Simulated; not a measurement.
# I(V) of Cu(100) + 2 layers Rh(100) / 5.0 Å vacuum / Cu(100)

Aim: the current through Cu(100) + 2 layers Rh(100) / 5.0 Å vacuum / Cu(100) against voltage, with the density solved under bias.

Method: plane-wave DFT, PBE, PAW files; density and current solved under bias between two reservoirs (Landauer), atoms on ideal sites; PAW set soft_1.

## (1) The starting structure

The cell holds 30 atoms: 28 Cu and 2 Rh. Cell: a = 2.556 Å, b = 2.556 Å, c = 70.055 Å, α = 90.0°, β = 90.0°, γ = 90.0°. It derives from Cu and Rh. Regions: left lead, 16 atoms (14 Cu and 2 Rh); right lead, 14 atoms (14 Cu). Vacuum lies along c.

## (2) The bias sweep

The density is solved on a 8×8 mesh with one point along the slab's normal, since vacuum closes the cell; the transmission takes a finer 16×16 mesh, because tunnelling weighs small parts of the zone. The current is taken at 300 K, and the energy step of 0.036 eV resolves that Fermi function; the density is filled with the wider smearing of 0.1 eV, which the coarser mesh needs. The outer part of each lead acts as a reservoir. Both signs of the bias are run because the two electrodes differ.

input.yaml reads:

```yaml
crystal:
  lattice:
    - [2.5561627297, 0.0, 0.0]
    - [0.0, 2.5561627297, 0.0]
    - [0.0, 0.0, 70.0551685659]
  atoms:
    - { symbol: Cu, position: [0.0, 0.0, 0.0999212498] }
    - { symbol: Cu, position: [0.5, 0.5, 0.1257220585] }
    - { symbol: Cu, position: [0.0, 0.0, 0.1515228672] }
    - { symbol: Cu, position: [0.5, 0.5, 0.1773236758] }
    - { symbol: Cu, position: [0.0, 0.0, 0.2031244845] }
    - { symbol: Cu, position: [0.5, 0.5, 0.2289252931] }
    - { symbol: Cu, position: [0.0, 0.0, 0.2547261018] }
    - { symbol: Cu, position: [0.5, 0.5, 0.2805269105] }
    - { symbol: Cu, position: [0.0, 0.0, 0.3063277191] }
    - { symbol: Cu, position: [0.5, 0.5, 0.3321285278] }
    - { symbol: Cu, position: [0.0, 0.0, 0.3579293365] }
    - { symbol: Cu, position: [0.5, 0.5, 0.3837301451] }
    - { symbol: Cu, position: [0.0, 0.0, 0.4095309538] }
    - { symbol: Cu, position: [0.5, 0.5, 0.4353317624] }
    - { symbol: Rh, position: [0.0, 0.0, 0.4632534166] }
    - { symbol: Rh, position: [0.5, 0.5, 0.4932959163] }
    - { symbol: Cu, position: [0.5, 0.5, 0.5646682376] }
    - { symbol: Cu, position: [0.0, 0.0, 0.5904690462] }
    - { symbol: Cu, position: [0.5, 0.5, 0.6162698549] }
    - { symbol: Cu, position: [0.0, 0.0, 0.6420706635] }
    - { symbol: Cu, position: [0.5, 0.5, 0.6678714722] }
    - { symbol: Cu, position: [0.0, 0.0, 0.6936722809] }
    - { symbol: Cu, position: [0.5, 0.5, 0.7194730895] }
    - { symbol: Cu, position: [0.0, 0.0, 0.7452738982] }
    - { symbol: Cu, position: [0.5, 0.5, 0.7710747069] }
    - { symbol: Cu, position: [0.0, 0.0, 0.7968755155] }
    - { symbol: Cu, position: [0.5, 0.5, 0.8226763242] }
    - { symbol: Cu, position: [0.0, 0.0, 0.8484771328] }
    - { symbol: Cu, position: [0.5, 0.5, 0.8742779415] }
    - { symbol: Cu, position: [0.0, 0.0, 0.9000787502] }
kpoints:
  mp_grid: { grid: [8, 8, 1] }
hamiltonian:
  xc: pbe
  pseudopotentials: { kind: paw, paw: { folder: soft_1 } }
scf:
  occupations: { method: fermi_dirac, width: 0.1 }
  max_iter: 80
output:
  current_voltage:
    leads: [[6, 8], [22, 24]]
    bias: [0.5, -0.5, 1.0, -1.0]
    kmesh: [16, 16]
    de: 0.036
    electrode_ends: [15, 16]
  write_potential: true
  write_density: true
  volumetric_format: npy
  elf: true
```

On the command line:

```
> dft run input.yaml --threads 4 --pin off --max-ram 15360MiB --backend cpu --events-out ev --progress --plain --runs-dir out
```

Numbers of over 12 decimals in the logs are rounded to 6 here.

Log:

```text
Engine: dft, aarch64-unknown-linux-gnu
Pseudopotentials: kind: paw
Pseudopotential: Cu, paw, valence charge 19, recommended cutoff 420 eV (normal), soft_1/Cu.paw
Pseudopotential: Rh, paw, valence charge 17, recommended cutoff 420 eV (normal), soft_1/Rh.paw
Functional definition: PBE
  parameter kappa = 0.804
  parameter beta = 0.066725
  exchange = pbe_x(kappa = kappa, mu = beta*pi^2/3)
  correlation = pbe_c(beta = beta)
Crystal: 30 atoms, lattice volume = 457.738 Å³
Basis set: ecut = 420 eV, 8999 PW (Γ)
Bands: 340, of which v1, the nominal top of the filled ones, is band 283 counted from 1 (282 counted from 0)
Symmetry: 8 space group operations
Space group: P4mm (ITA 99), of the structure as read, at distance tolerance 7.7e-5 Å
k-points: 15 of 64
Non-local potential: Cu, projectors of the file, l = 0: 3, l = 1: 2, l = 2: 3, l = 3: 1
Non-local potential: Rh, projectors of the file, l = 0: 3, l = 1: 2, l = 2: 2, l = 3: 1
PAW form: soft (Blöchl's): semilocal exchange-correlation on the pseudo side does not see the compensation charge
PAW one-centre angular grid: Cu, 590 points (default); XC on 64 Gauss nodes
PAW one-centre angular grid: Rh, 590 points (default); XC on 64 Gauss nodes
Initial wavefunctions: pseudopotential atomic-orbital guess
Functional: x = pbe(κ = 0.804, μ = 0.219515), c = pbe(β = 0.066725)
SCF iter   1: F=—  HF=-198336.574090 eV  |F-HF|=—  |Δ(HF+E_count)|=         —  Δρ=2.51e-1  dr2=1.01e3  ethr=3.10e-3  ⟨swp⟩=5.3  Hψ=17326  notcnv=0  defer=343
preconditioner: auto → LDOS  [metal: Δε(μ)=0.034 eV  Ē_g=8.543 eV  σ=0.100 eV  W_gap=0.08  n_scr=186 (ndim 8)  ℏωp=31.3 eV  f_vac=0.205  D(μ)=15.61/eV (n_scr^D=82)  β→1.0]
SCF iter   2: F=—  HF=-198487.320630 eV  |F-HF|=—  |Δ(HF+E_count)|=    1.51e2  Δρ=4.61e-1  dr2=7.14e2  ethr=3.10e-3  ⟨swp⟩=4.0  Hψ=15966  notcnv=0  defer=543
SCF iter   3: F=—  HF=-198346.785660 eV  |F-HF|=—  |Δ(HF+E_count)|=    1.41e2  Δρ=2.43e-1  dr2=1.60e2  ethr=3.10e-3  ⟨swp⟩=2.9  Hψ=11181  notcnv=0  defer=586
SCF iter   4: F=—  HF=-198308.553043 eV  |F-HF|=—  |Δ(HF+E_count)|=    3.82e1  Δρ=3.67e-2  dr2=2.91e1  ethr=3.10e-3  ⟨swp⟩=2.8  Hψ=11274  notcnv=0  defer=595
SCF iter   5: F=—  HF=-198308.094406 eV  |F-HF|=—  |Δ(HF+E_count)|=   4.59e-1  Δρ=2.31e-2  dr2=3.43e0  ethr=3.10e-3  ⟨swp⟩=1.7  Hψ=5887  notcnv=0  defer=586
SCF iter   6: F=—  HF=-198307.877235 eV  |F-HF|=—  |Δ(HF+E_count)|=   2.17e-1  Δρ=7.68e-3  dr2=5.39e-1  ethr=6.05e-4  ⟨swp⟩=2.0  Hψ=6690  notcnv=0  defer=590
SCF iter   7: F=—  HF=-198307.848191 eV  |F-HF|=—  |Δ(HF+E_count)|=   2.90e-2  Δρ=5.24e-3  dr2=1.51e-1  ethr=9.52e-5  ⟨swp⟩=2.0  Hψ=7872  notcnv=0  defer=590
SCF iter   8: F=—  HF=-198307.841188 eV  |F-HF|=—  |Δ(HF+E_count)|=   7.00e-3  Δρ=2.18e-3  dr2=8.48e-2  ethr=2.67e-5  ⟨swp⟩=2.1  Hψ=6685  notcnv=0  defer=590
SCF iter   9: F=—  HF=-198307.840939 eV  |F-HF|=—  |Δ(HF+E_count)|=   2.49e-4  Δρ=1.28e-3  dr2=4.45e-2  ethr=1.50e-5  ⟨swp⟩=1.5  Hψ=4802  notcnv=0  defer=589
SCF iter  10: F=—  HF=-198307.840733 eV  |F-HF|=—  |Δ(HF+E_count)|=   2.06e-4  Δρ=2.42e-4  dr2=4.46e-4  ethr=7.86e-6  ⟨swp⟩=1.4  Hψ=4832  notcnv=0  defer=589
SCF iter  11: F=—  HF=-198307.840701 eV  |F-HF|=—  |Δ(HF+E_count)|=   3.26e-5  Δρ=1.32e-4  dr2=1.46e-4  ethr=7.87e-8  ⟨swp⟩=2.1  Hψ=6919  notcnv=0  defer=589
SCF iter  12: F=—  HF=-198307.840724 eV  |F-HF|=—  |Δ(HF+E_count)|=   2.34e-5  Δρ=6.05e-5  dr2=2.53e-5  ethr=2.59e-8  ⟨swp⟩=2.0  Hψ=5612  notcnv=0  defer=589
SCF iter  13: F=—  HF=-198307.840980 eV  |F-HF|=—  |Δ(HF+E_count)|=   2.56e-4  Δρ=2.02e-5  dr2=6.54e-6  ethr=4.47e-9  ⟨swp⟩=2.0  Hψ=6987  notcnv=0  defer=589
SCF iter  14: F=—  HF=-198307.840981 eV  |F-HF|=—  |Δ(HF+E_count)|=   6.34e-7  Δρ=1.54e-5  dr2=3.04e-6  ethr=1.16e-9  ⟨swp⟩=1.7  Hψ=4863  notcnv=0  defer=589
SCF iter  15: F=—  HF=-198307.840981 eV  |F-HF|=—  |Δ(HF+E_count)|=   5.45e-7  Δρ=6.31e-6  dr2=9.25e-7  ethr=5.38e-10  ⟨swp⟩=2.0  Hψ=6081  notcnv=0  defer=589
SCF iter  16: F=-198307.840981 eV  HF=-198307.840981 eV  |F-HF|=6.26e-8  |Δ(HF+E_count)|=   6.97e-8  Δρ=3.86e-6  dr2=8.15e-8  ethr=1.77e-11  ⟨swp⟩=11.6  Hψ=25858  notcnv=0
SCF 1 converged in 16 iterations: F = -198307.840981 eV  dr2 = 8.15e-8
  greatest PAW one-centre occupation: 1.000 electrons in one spin orbital (limit 2), on the Rh atom at site 14 (counted from 0), in its partial waves of l = 0
bias +0 V, iteration  1: dr2 6.52e-2 eV, mean Fermi level 12.1735 eV
bias +0 V, iteration  2: dr2 2.92e-3 eV, mean Fermi level 12.1692 eV
bias +0 V, iteration  3: dr2 6.61e-3 eV, mean Fermi level 12.1758 eV
bias +0 V, iteration  4: dr2 2.99e-4 eV, mean Fermi level 12.1741 eV
bias +0 V, iteration  5: dr2 7.81e-5 eV, mean Fermi level 12.1748 eV
bias +0 V, iteration  6: dr2 5.31e-6 eV, mean Fermi level 12.1747 eV
bias +0 V, iteration  7: dr2 5.61e-7 eV, mean Fermi level 12.1748 eV
bias +0 V, iteration  8: dr2 1.02e-7 eV, mean Fermi level 12.1748 eV
bias +0 V, iteration  9: dr2 8.53e-8 eV, mean Fermi level 12.1748 eV
bias +0.5 V, iteration  1: dr2 2.84e2 eV, mean Fermi level 12.1204 eV
bias +0.5 V, iteration  2: dr2 8.48e1 eV, mean Fermi level 12.1342 eV
bias +0.5 V, iteration  3: dr2 2.34e0 eV, mean Fermi level 12.1674 eV
bias +0.5 V, iteration  4: dr2 8.08e-2 eV, mean Fermi level 12.1607 eV
bias +0.5 V, iteration  5: dr2 6.60e-4 eV, mean Fermi level 12.1598 eV
bias +0.5 V, iteration  6: dr2 9.29e-4 eV, mean Fermi level 12.1598 eV
bias +0.5 V, iteration  7: dr2 6.77e-4 eV, mean Fermi level 12.1600 eV
bias +0.5 V, iteration  8: dr2 7.17e-5 eV, mean Fermi level 12.1601 eV
bias +0.5 V, iteration  9: dr2 5.93e-6 eV, mean Fermi level 12.1601 eV
bias +0.5 V, iteration 10: dr2 1.24e-6 eV, mean Fermi level 12.1601 eV
bias +0.5 V, iteration 11: dr2 2.28e-7 eV, mean Fermi level 12.1601 eV
bias +0.5 V, iteration 12: dr2 1.06e-7 eV, mean Fermi level 12.1601 eV
bias +0.5 V, iteration 13: dr2 3.36e-8 eV, mean Fermi level 12.1601 eV
bias -0.5 V, iteration  1: dr2 6.63e-2 eV, mean Fermi level 12.1922 eV
bias -0.5 V, iteration  2: dr2 1.98e-2 eV, mean Fermi level 12.1904 eV
[...]
bias -1 V, iteration  4: dr2 1.69e-4 eV, mean Fermi level 12.2052 eV
bias -1 V, iteration  5: dr2 3.16e-4 eV, mean Fermi level 12.2062 eV
bias -1 V, iteration  6: dr2 3.50e-5 eV, mean Fermi level 12.2054 eV
bias -1 V, iteration  7: dr2 2.10e-5 eV, mean Fermi level 12.2053 eV
bias -1 V, iteration  8: dr2 9.06e-6 eV, mean Fermi level 12.2054 eV
bias -1 V, iteration  9: dr2 1.44e-6 eV, mean Fermi level 12.2053 eV
bias -1 V, iteration 10: dr2 2.22e-7 eV, mean Fermi level 12.2053 eV
bias -1 V, iteration 11: dr2 4.45e-8 eV, mean Fermi level 12.2053 eV
transmission: 202 of 1980 steps passed
transmission: 396 of 1980 steps passed
[...]
transmission: 1980 of 1980 steps passed
WARN: The output density's exchange-correlation potential varies sharply where the density is thin. Do not read a vacuum level from v_tot or v_xc, or from such a field of the output density. On a cell that repeats whose density bears no net charge and no dipole along the vacuum's axis use v_es (v_loc + v_h of the components); under efield.dipole_correction with no amplitude use v_es + v_field, which holds any externa [...]
SCF converged after 16 iterations
Free energy (F): -198307.840981 eV
Harris-Foulkes:  -198307.840981 eV  (|F-HF|=6.26e-8)
Internal energy: -198307.335051 eV  (E = F + TS)
E sigma→0 (E₀):  -198307.588016 eV
Entropy (-TS):   -0.505931 eV (-16.864 meV/atom)
Fermi energy:    12.168891 eV
--- Per-component energies (eV) ---
  E_band       = -12983.788360
  E_kinetic    = 8399.523509
  E_local      = -1351472.188276  (includes V_loc(G=0)·N_el)
  E_nonlocal   = 25528.241045
  E_hartree    = 664453.720777
  E_xc         = -2329.369881
  E_vxc        = -2992.587413  (∫ρ·V_xc dr)
  E_paw        = -58036.144003  (= ΣΔE_a)
  E_vpaw       = -21354.299961  (= ΣTr[D̂ρ^β])
  E_aug_tail   = 0.028057  (compensation charges beyond the density's cutoff)
  E_ewald      = 515148.853721
  E_smearing   = -0.505931  (= −TS)
  E_closure    = -0.000000  (closes the sum)
  Σ components = -198307.840981   (vs F -198307.840981, Δ=0.00e0)
--- Band table (eV; the first three rows and the last of 15) ---
  k-point 0: bands = [... 279 lower, 10.7025, 10.7065, 10.7094, 10.7094, 10.7148, 10.7204, 10.7204, 10.8106, ... 53 higher]
  k-point 1: bands = [... 279 lower, 10.6581, 10.6605, 10.7136, 10.7172, 10.7230, 10.9896, 11.0250, 11.1304, ... 53 higher]
  k-point 2: bands = [... 279 lower, 10.6872, 10.7603, 10.8018, 11.1073, 11.1287, 11.2728, 11.5102, 11.5331, ... 53 higher]
  k-point 14: bands = [... 279 lower, 14.6939, 14.6958, 14.6958, 15.3433, 15.3433, 15.3630, 15.3630, 16.0679, ... 53 higher]
--- Current–voltage curve ---
  leads      : [6, 8] from 7.00 to 30.50 and [22, 24] from 39.56 to 63.06 Å, reservoirs outside 21.95 and 48.10
  electrodes : end at 34.56 and 39.56 Å
  density    : 344 bands, filled at a thermal energy of 1.000e-1 eV; current at 300 K
  bias (V)   current (A)   every other point   every other energy   edges, levels   drop (V)   electrons moved   misfit (meV)   iterations
        +0      0.0000e0            0.0000e0             0.0000e0        0.0000e0     +0.000            0.00e0           44.1   9
      +0.5     2.9866e-6           3.1100e-6            2.9712e-6      3.9856e-13     +0.481           6.41e-3           44.9   13
      -0.5    -1.3986e-6          -1.7393e-6           -1.3896e-6      3.1146e-13     -0.488          -7.18e-3           43.6   9
        +1     5.4606e-6           6.3061e-6            5.4885e-6      1.9842e-11     +0.961           1.26e-2           45.5   11
        -1    -3.1262e-6          -3.5737e-6           -3.1131e-6      4.9051e-10     -0.975          -1.49e-2           43.1   11
  At 0 V the conductance is 3.5040e-6 S, 5.3628e13 S/m².
```

Run time: 31 min. Hardware: 4 threads of Arm Neoverse V1, shared host; peak memory 5 GiB; 2 h of CPU time.

In the SCF lines HF is the Harris–Foulkes energy and dr2 the Hartree energy of the density residual, in eV; the loop may stop once dr2 is under the threshold and the program's other checks hold. Hψ counts applications of the Hamiltonian.

Numbers from this step:

| Item | Value |
| --- | --- |
| free energy | -198307.8410 eV |
| energy at zero smearing | -198307.5880 eV |
| Fermi energy | 12.17 eV |
| conductance at 0 V | 5.36e13 S/m² |
| conductance at 0 V per cell | 0.04522 G₀ |
| current at 0.5 V | 2.99e-6 A |
| voltage drop at 0.5 V | 0.4808 V |
| current at -0.5 V | -1.40e-6 A |
| voltage drop at -0.5 V | -0.4881 V |
| current at 1 V | 5.46e-6 A |
| voltage drop at 1 V | 0.9611 V |
| current at -1 V | -3.13e-6 A |
| voltage drop at -1 V | -0.9749 V |
| cell area | 6.534 Å² |
| I/V at the lowest positive bias, per cell | 0.07709 G₀ |

Cell area 6.534 Å². The current through one cell, I by bias:

| bias (V) | current through one cell, I (μA) |
| --- | --- |
| -1.000 | -3.13 |
| -0.500 | -1.40 |
| 0.000 | 0 |
| 0.500 | 2.99 |
| 1.000 | 5.46 |

Curves for up to five of the biases; the window between the two Fermi levels is ±V/2. Transmission per spin, zone mean against energy, zero at the mean Fermi level; read off at these points:

| energy (eV) | 0 V | 0.5 V | -0.5 V | 1 V | -1 V |
| --- | --- | --- | --- | --- | --- |
| -0.792 | - | - | - | 0.0322 | 0.0592 |
| -0.720 | - | - | - | 0.0292 | 0.0677 |
| -0.648 | - | - | - | 0.0316 | 0.0529 |
| -0.540 | - | 0.0348 | 0.0664 | 0.0298 | 0.0432 |
| -0.468 | - | 0.0405 | 0.0667 | 0.0345 | 0.0460 |
| -0.396 | - | 0.0453 | 0.0581 | 0.0353 | 0.0231 |
| -0.324 | - | 0.0689 | 0.0588 | 0.0416 | 0.0238 |
| -0.252 | 0.0843 | 0.0899 | 0.0396 | 0.0498 | 0.0312 |
| -0.144 | 0.0650 | 0.106 | 0.0259 | 0.0832 | 0.0305 |
| -0.072 | 0.0546 | 0.0768 | 0.0270 | 0.0815 | 0.0312 |
| 0.000 | 0.0483 | 0.0822 | 0.0369 | 0.0943 | 0.0597 |
| 0.072 | 0.0283 | 0.0723 | 0.0435 | 0.128 | 0.0482 |
| 0.144 | 0.0308 | 0.0621 | 0.0389 | 0.0859 | 0.0461 |
| 0.252 | 0.0456 | 0.0570 | 0.0624 | 0.0830 | 0.0488 |
| 0.324 | - | 0.0340 | 0.0559 | 0.0824 | 0.0490 |
| 0.396 | - | 0.0365 | 0.0540 | 0.0606 | 0.0503 |
| 0.468 | - | 0.0481 | 0.0634 | 0.0678 | 0.0521 |
| 0.540 | - | 0.0569 | 0.0577 | 0.0385 | 0.0543 |
| 0.648 | - | - | - | 0.0433 | 0.0576 |
| 0.720 | - | - | - | 0.0656 | 0.0600 |
| 0.792 | - | - | - | 0.0599 | 0.0625 |

Table of open channels of the leads at 0 V, zone mean by energy, zero at the Fermi level:

| energy (eV) | channels left | channels right |
| --- | --- | --- |
| -0.288 | 0.863 | 0.895 |
| -0.252 | 0.863 | 0.863 |
| -0.216 | 0.863 | 0.863 |
| -0.180 | 0.879 | 0.879 |
| -0.144 | 0.895 | 0.895 |
| -0.108 | 0.895 | 0.895 |
| -0.072 | 0.895 | 0.895 |
| -0.036 | 0.895 | 0.863 |
| 0.000 | 0.926 | 0.926 |
| 0.036 | 0.926 | 0.926 |
| 0.072 | 0.926 | 0.926 |
| 0.108 | 0.926 | 0.926 |
| 0.144 | 0.926 | 0.926 |
| 0.180 | 0.895 | 0.926 |
| 0.216 | 0.926 | 0.926 |
| 0.252 | 0.926 | 0.926 |
| 0.288 | 0.926 | 0.926 |

The Hartree potential energy less that at 0 V, planar mean by z:

| z (Å) | 0.5 V (eV) | -0.5 V (eV) | 1 V (eV) | -1 V (eV) |
| --- | --- | --- | --- | --- |
| 5 | 0.208 | -0.206 | 0.419 | -0.412 |
| 10 | 0.234 | -0.233 | 0.467 | -0.468 |
| 15 | 0.228 | -0.231 | 0.456 | -0.462 |
| 20 | 0.226 | -0.229 | 0.452 | -0.457 |
| 25 | 0.228 | -0.231 | 0.456 | -0.461 |
| 30 | 0.224 | -0.222 | 0.445 | -0.457 |
| 35 | 0.222 | -0.225 | 0.440 | -0.465 |
| 40 | -0.251 | 0.241 | -0.488 | 0.506 |
| 45 | -0.257 | 0.261 | -0.514 | 0.520 |
| 50 | -0.255 | 0.259 | -0.510 | 0.516 |
| 55 | -0.256 | 0.260 | -0.513 | 0.520 |
| 60 | -0.261 | 0.264 | -0.525 | 0.527 |
| 65 | -0.237 | 0.240 | -0.474 | 0.482 |
| 70 | -0.0151 | 0.0194 | -0.0270 | 0.0411 |

Electrostatic potential energy in the ca plane at fractional y = 0.000, with atoms of Cu and Rh within 0.2 Å of it. With pseudopotentials it is smooth inside the atoms' cores, unlike the true potential.

Ten even steps from '0' (-58 eV) to '9' (17 eV), each cell a mean:
```
99840038999983003899998300158999999999999999
99863368999986336899998621379999999999999999
99987789999998778999999876789999999999999999
99999999999999999999999988899988999999999999
99998899999999889999999987899999999999999999
99975579999997557999999743589999999999999999
99841148999984114899998410169999999999999999
99730027999972003799998300048999999999999999
```
Columns run along c (16.0 Å, from fractional 0.34 to 0.56 of the cell; values clipped at the 3rd and 97th percentile), rows up along a (2.6 Å). Atoms in or near the plane, at fractional coordinates: Cu at (0.36, 0.00), Cu at (0.41, 0.00), Rh at (0.46, 0.00).

ELF in the ca plane at fractional y = 0.000, with atoms of Cu and Rh within 0.2 Å of it. It is the smooth field of the valence electrons, not physical close to the nuclei.

Ten even steps from '0' (0.01) to '9' (0.75), each cell a mean:
```
32225522233222552222223699852222222100001123
33212212333321221233232477632222322100001223
33322223333332222332233344323323332100001223
23332233322333223332233333233323332100001223
23322223332332222332233333223323332100001223
33221122333322112233232356532323332100001223
32223312233222331222233689852222222100001123
32227822233222882222223799962222222100000123
```
Columns run along c (16.0 Å, from fractional 0.34 to 0.56 of the cell), rows up along a (2.6 Å). Atoms in or near the plane, at fractional coordinates: Cu at (0.36, 0.00), Cu at (0.41, 0.00), Rh at (0.46, 0.00).

Valence density in the ca plane at fractional y = 0.000, with atoms of Cu and Rh within 0.2 Å of it. It is the smooth field of the valence electrons, not physical close to the nuclei.

Values in e/Å³, 5 rows by 16 columns, each cell a mean:
```
 0 13  4  0  1 16  1  0  3  7  0  0  0  0  0  0
 0  1  0  0  0  1  0  0  1  1  0  0  0  0  0  0
 0  0  0  0  0  0  0  0  0  0  0  0  0  0  0  0
 0  2  1  0  0  3  0  0  1  3  0  0  0  0  0  0
 0 25  7  0  1 30  1  0  4  9  0  0  0  0  0  0
```
Columns run along c (16.0 Å, from fractional 0.34 to 0.56 of the cell), rows up along a (2.6 Å). Atoms in or near the plane, at fractional coordinates: Cu at (0.36, 0.00), Cu at (0.41, 0.00), Rh at (0.46, 0.00).

The biased cycles converged, and the potential of a lead differs from one period to the next by at most 45 meV, within some hundredths of an eV as wanted.

By hand: at 1 V the transmission averages 0.0722 per spin between −V/2 and V/2, so I ≈ G0 T V = 7.748×10⁻⁵ S × 0.0722 × 1 V = 5.6e-6 A, against 5.5e-6 A from the program's sum.

## (3) Slope of the curve

This step: plane-wave DFT, PBE, PAW files; density and current solved under bias between two reservoirs (Landauer), differences of the sweep; PAW set soft_1.

Table of dI/dV by differences by bias:

| bias (V) | dI/dV by differences (G0 a cell) |
| --- | --- |
| -0.750 | 0.0446 |
| -0.250 | 0.0361 |
| 0.250 | 0.0771 |
| 0.750 | 0.0639 |

Rectification, by row:

| \|V\| (V) | I(+V) / \|I(-V)\| |
| --- | --- |
| 0.5 | 2.135 |
| 1 | 1.747 |

## (4) Outcome

```
conductance at 0 V        : 5.4e13 S/m²
current density at -1 V   : -4.78e13 A/m²
current density at -0.5 V : -2.14e13 A/m²
current density at 0.5 V  : 4.57e13 A/m²
current density at 1 V    : 8.36e13 A/m²
voltage drop at 1 V       : 0.961 V
```

What this shows: The junction passes 8.4e13 A/m² at 1 V and has a conductance of 5.4e13 S/m² at 0 V. With 0.045 G0 per surface cell the junction is in the tunnelling regime. 96.1 % of the bias falls between the cuts in the two leads at 1 V, the rest at the reservoirs. From 0.5 to 1 V in size, I/V changes by a factor of 0.91 on the positive branch (near linear) and 1.1 on the negative one (near linear). The conductance at 0 V is 0.59 times I/V at 0.5 V: the 0 V transmission averaged over ±0.25 eV is 0.046; the step from there to 0.077 is the change of the transmission under bias. At ±1 V the current is 1.7 times larger when the lower lead has the higher Fermi level, and the half mesh gives the same sense (1.8). On every other k-point the current differs by up to 24 % (at -0.5 V), so the mesh isn't converged. Rh(100) is compressed by 4.9 % in plane to fit Cu(100), at its own atomic volume.

[Logs are printed without paths, hosts, clocks, repeated set-up lines and the standing remarks that a program may print on its own settings, such as how far it seeks lower states.]

[Hosts, paths, dates, database ids (printed as entryN), source tags and the programs' standing remarks are cut or masked in the printed files.]
